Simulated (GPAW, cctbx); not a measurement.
## Sn4Te3Se: the scripts behind a bonding study

Short scripts, each with its output. The cell is our own: ordered rocksalt alloy in the eight-atom cube, 1 of 4 Te sites given to Se.

## 1. Build the all-electron density and subtract free atoms

```text
cell
1.0
     6.325000000    0.000000000    0.000000000
     0.000000000    6.325000000    0.000000000
     0.000000000    0.000000000    6.325000000
Te Sn Se
3 4 1
Direct
0.000000000 0.500000000 0.500000000
0.500000000 0.000000000 0.500000000
0.500000000 0.500000000 0.000000000
0.500000000 0.000000000 0.000000000
0.500000000 0.500000000 0.500000000
0.000000000 0.000000000 0.500000000
0.000000000 0.500000000 0.000000000
0.000000000 0.000000000 0.000000000
```

```python
import numpy as np
from ase.io import read
from ase.units import Bohr
from gpaw import GPAW, PW, FermiDirac
from gpaw.calculator import GPAW as OldGPAW
from gpaw.mpi import serial_comm, world
from scipy.special import erfc
from scipy.spatial import cKDTree

atoms = read("cell.vasp")
atoms.calc = GPAW(mode=PW(600), xc="PBE", kpts={"size": (4, 4, 4), "gamma": True},
                 occupations=FermiDirac(0.02), maxiter=160, symmetry={"tolerance": 1e-5}, txt="scf.txt")
atoms.get_potential_energy()
rho = atoms.calc.get_all_electron_density(gridrefinement=2)
moments = atoms.get_magnetic_moments() if atoms.calc.get_number_of_spins() == 2 else np.zeros(len(atoms))
total = atoms.get_magnetic_moment() if moments.any() else 0.0
if world.rank == 0:
    free = OldGPAW(mode=PW(600), xc="PBE", txt=None, communicator=serial_comm)
    neutral = atoms.copy()
    neutral.set_initial_magnetic_moments(None)
    free.initialize(neutral)
    free.set_positions(neutral)
    drho = rho - free.get_all_electron_density(gridrefinement=2)
    # GPAW starts from confined atoms: exchange their smooth part for that of the datasets' free atoms
    h = np.stack(np.meshgrid(*[np.fft.fftfreq(n, 1 / n) for n in drho.shape], indexing="ij"), -1)
    gabs = np.linalg.norm(h @ atoms.cell.reciprocal(), axis=-1)
    tails = np.fft.fftn(free.get_pseudo_density(gridrefinement=2))
    g, form, v0 = np.linspace(0, gabs.max(), 1500), {}, 0
    for e in set(atoms.symbols):
        idx = atoms.symbols.search(e)
        d = free.setups[idx[0]].data
        r, w = d.rgd.r_g * Bohr, d.rgd.r_g**2 * d.rgd.dr_g
        j0 = np.sinc(2 * g[:, None] * r)
        smooth = sum(f * p**2 for f, p in zip(d.f_j, d.phit_jg)) + np.sqrt(4 * np.pi) * d.nct_g
        full = sum(f * p**2 for f, p in zip(d.f_j, d.phi_jg)) + np.sqrt(4 * np.pi) * d.nc_g
        phase = sum(np.exp(-2j * np.pi * h @ s) for s in atoms.get_scaled_positions()[idx])
        tails -= np.interp(gabs, g, j0 @ (smooth * w)) * phase * drho.size / atoms.get_volume()
        form[e] = j0 @ (full * w)
        v0 += 2 * np.pi / 3 * 14.3996 * (full * w * r**2).sum() * len(idx)  # V A^3
    tails *= 0.5 * erfc((gabs - 1.8) / 0.25)  # the tails differ at long wavelengths alone
    drho += np.fft.ifftn(tails).real  # crystal minus superposed spherical free atoms
    np.save("drho.npy", drho)
    dv = atoms.get_volume() / drho.size
    print("grid", drho.shape, " electrons %.3f" % (rho.sum() * dv), " moved by bonding %.3f e" % (abs(drho).sum() * dv / 2))
    pts = np.indices(drho.shape).reshape(3, -1).T / drho.shape @ atoms.cell
    shifts = (np.indices((3, 3, 3)).reshape(3, -1).T - 1) @ atoms.cell
    images = (atoms.positions[None] + shifts[:, None]).reshape(-1, 3)
    dist, idx = cKDTree(images).query(pts, k=4)
    out = drho.ravel()[dist[:, 0] > 0.5]
    print("deformation density beyond 0.5 A of the nuclei: max %.3f, min %.3f e/A^3" % (out.max(), out.min()))
    tie = dist < dist[:, :1] + 1e-4
    q = -np.bincount((idx % len(atoms))[tie], (drho.ravel()[:, None] / tie.sum(1, keepdims=True) * tie)[tie], len(atoms)) * dv
    print("atom        x       y       z   Voronoi charge  moment")
    for a, s, c, m in zip(atoms, atoms.get_scaled_positions(), q, moments):
        print("%-2s%-3d %7.4f %7.4f %7.4f %10.3f %10.2f" % (a.symbol, a.index + 1, *s, c, m))
    np.savez("free.npz", g=g, **form)
    print("mean inner potential of superposed free atoms %.3f V" % (v0 / atoms.get_volume()))
    print("total magnetic moment %.3f muB" % total)
```

```console
$ OMP_NUM_THREADS=1 mpirun -n 4 gpaw python run.py > gpaw.log
```

```text
grid (72, 72, 72)  electrons 390.000  moved by bonding 1.200 e
deformation density beyond 0.5 A of the nuclei: max 0.039, min -0.030 e/A^3
atom        x       y       z   Voronoi charge  moment
Te1    0.0000  0.5000  0.5000     -0.160       0.00
Te2    0.5000  0.0000  0.5000     -0.160       0.00
Te3    0.5000  0.5000  0.0000     -0.160       0.00
Sn4    0.5000  0.0000  0.0000      0.204       0.00
Sn5    0.5000  0.5000  0.5000      0.153       0.00
Sn6    0.0000  0.0000  0.5000      0.204       0.00
Sn7    0.0000  0.5000  0.0000      0.204       0.00
Se8    0.0000  0.0000  0.0000     -0.285       0.00
mean inner potential of superposed free atoms 15.820 V
total magnetic moment 0.000 muB
```

Time: 79 s on 4 cores of Arm Neoverse N1 (shared host), peak memory 1.1 GiB.

## 2. Fourier-transform the difference

```python
from cctbx import adptbx, crystal, miller, xray
from cctbx.eltbx import tiny_pse
import numpy as np

cs = crystal.symmetry(unit_cell=(6.325, 6.325, 6.325, 90, 90, 90), space_group_symbol='Hall: -P 4 2 3')  # Pm-3m
atoms = [  # label, site, U (iso, or U11 U22 U33 U12 U13 U23 in A^2), occupancy
    ("Te1", (0, 0.5, 0.5), 0.0000, 1),
    ("Sn1", (0.5, 0, 0), 0.0000, 1),
    ("Sn2", (0.5, 0.5, 0.5), 0.0000, 1),
    ("Se1", (0, 0, 0), 0.0000, 1),
]
xs = xray.structure(crystal_symmetry=cs)
for label, site, u, occ in atoms:
    u = adptbx.u_cif_as_u_star(cs.unit_cell(), u) if isinstance(u, tuple) else u
    xs.add_scatterer(xray.scatterer(label, site=site, u=u, occupancy=occ))
xs.scattering_type_registry(table="wk1995")
drho = np.load("drho.npy")
T = np.array([[1, 0, 0], [0, 1, 0], [0, 0, 1]])  # conventional axes in terms of the primitive ones
dF = np.fft.ifftn(drho) * 253.03558  # electrons a conventional cell, indexed by primitive hkl
ms = miller.build_set(cs, anomalous_flag=False, d_min=0.9).sort("resolution")
iam = ms.structure_factors_from_scatterers(xs, algorithm="direct").f_calc()
p1 = xs.expand_to_p1()
z = np.array([tiny_pse.table(sc.scattering_type).atomic_number() for sc in p1.scatterers()])
x = np.array(p1.sites_frac())
free = np.load("free.npz")
print("static structure factors of the conventional cell: F in electrons, V (Mott-Bethe) in volts")
print("   h  k  l      d  |F| table  |F| free   |F| DFT   change   |V| free  |V| DFT  change %")
for h, d, table in list(zip(ms.indices(), ms.d_spacings().data(), iam.data()))[:26]:
    df = dF[tuple(np.rint(np.linalg.solve(T, h)).astype(int))]
    phase = np.exp(2j * np.pi * x @ h)
    f = sum(np.interp(1 / d, free["g"], free[sc.scattering_type]) * p for sc, p in zip(p1.scatterers(), phase))
    fz = (z * phase).sum()
    c = 14.3996 * d * d / (np.pi * cs.unit_cell().volume())
    v0, v1 = abs(fz - f) * c, abs(fz - f - df) * c
    print("%4d%3d%3d %7.4f %9.3f %9.3f %9.3f %8.3f %9.3f %8.3f %8s" % (h + (d, abs(table), abs(f), abs(f + df), abs(f + df) - abs(f), v0, v1, "%.1f" % (100 * (v1 / v0 - 1)) if v0 > 0.02 else "-")))
```

```console
$ python run.py
```

```text
static structure factors of the conventional cell: F in electrons, V (Mott-Bethe) in volts
   h  k  l      d  |F| table  |F| free   |F| DFT   change   |V| free  |V| DFT  change %
   0  1  0  6.3250    17.130    17.153    17.114   -0.039     0.614    0.642      4.6
   0  1  1  4.4725    16.472    16.498    16.424   -0.074     0.544    0.571      5.0
   1  1  1  3.6517     9.491     9.469     8.983   -0.486     0.128    0.246     91.6
   0  2  0  3.1625   332.980   333.137   333.357    0.221    10.302   10.262     -0.4
   0  2  1  2.8286    15.133    15.142    15.102   -0.040     0.414    0.420      1.4
   1  2  1  2.5822    14.796    14.804    14.751   -0.053     0.386    0.392      1.7
   0  2  2  2.2362   302.379   302.426   302.137   -0.288     7.933    7.959      0.3
   1  2  2  2.1083    13.946    13.965    13.927   -0.038     0.325    0.328      0.9
   0  3  0  2.1083    13.946    13.965    14.029    0.064     0.325    0.320     -1.6
   0  3  1  2.0001    13.701    13.725    13.785    0.060     0.310    0.305     -1.4
   1  3  1  1.9071     8.479     8.378     8.660    0.283     0.107    0.088    -17.4
   2  2  2  1.8259   281.086   281.025   280.644   -0.381     6.581    6.604      0.3
   0  3  2  1.7542    13.050    13.083    13.109    0.026     0.274    0.273     -0.5
   1  3  2  1.6904    12.855    12.890    12.911    0.022     0.265    0.263     -0.4
   0  4  0  1.5813   264.478   264.339   264.766    0.427     5.691    5.672     -0.3
   2  3  2  1.5340    12.323    12.358    12.371    0.013     0.240    0.240     -0.2
   0  4  1  1.5340    12.323    12.358    12.392    0.033     0.240    0.239     -0.6
   0  3  3  1.4908    12.161    12.195    12.225    0.030     0.234    0.233     -0.5
   1  4  1  1.4908    12.161    12.195    12.215    0.019     0.234    0.233     -0.3
   1  3  3  1.4511     6.586     6.559     6.630    0.071     0.131    0.129     -2.1
   0  4  2  1.4143   250.727   250.563   250.700    0.136     5.052    5.047     -0.1
   1  4  2  1.3802    11.710    11.743    11.762    0.018     0.216    0.215     -0.3
   2  3  3  1.3485    11.571    11.604    11.618    0.014     0.211    0.210     -0.2
   2  4  2  1.2911   238.956   238.819   238.850    0.031     4.565    4.564     -0.0
   0  4  3  1.2650    11.182    11.217    11.235    0.018     0.197    0.196     -0.3
   0  5  0  1.2650    11.182    11.217    11.225    0.009     0.197    0.196     -0.1
```

Time: 1.1 s on 1 core of Arm Neoverse N1 (shared host), peak memory 0.09 GiB.

[Outputs are excerpts: Python notices, other lines and further rows are left out; steps that failed or that the build refused (PBEsol, TPSS) are not shown.]

[Logs are printed without paths, hosts, clocks, repeated set-up lines and the standing remarks that a program may print on its own settings, such as how far it seeks lower states.]
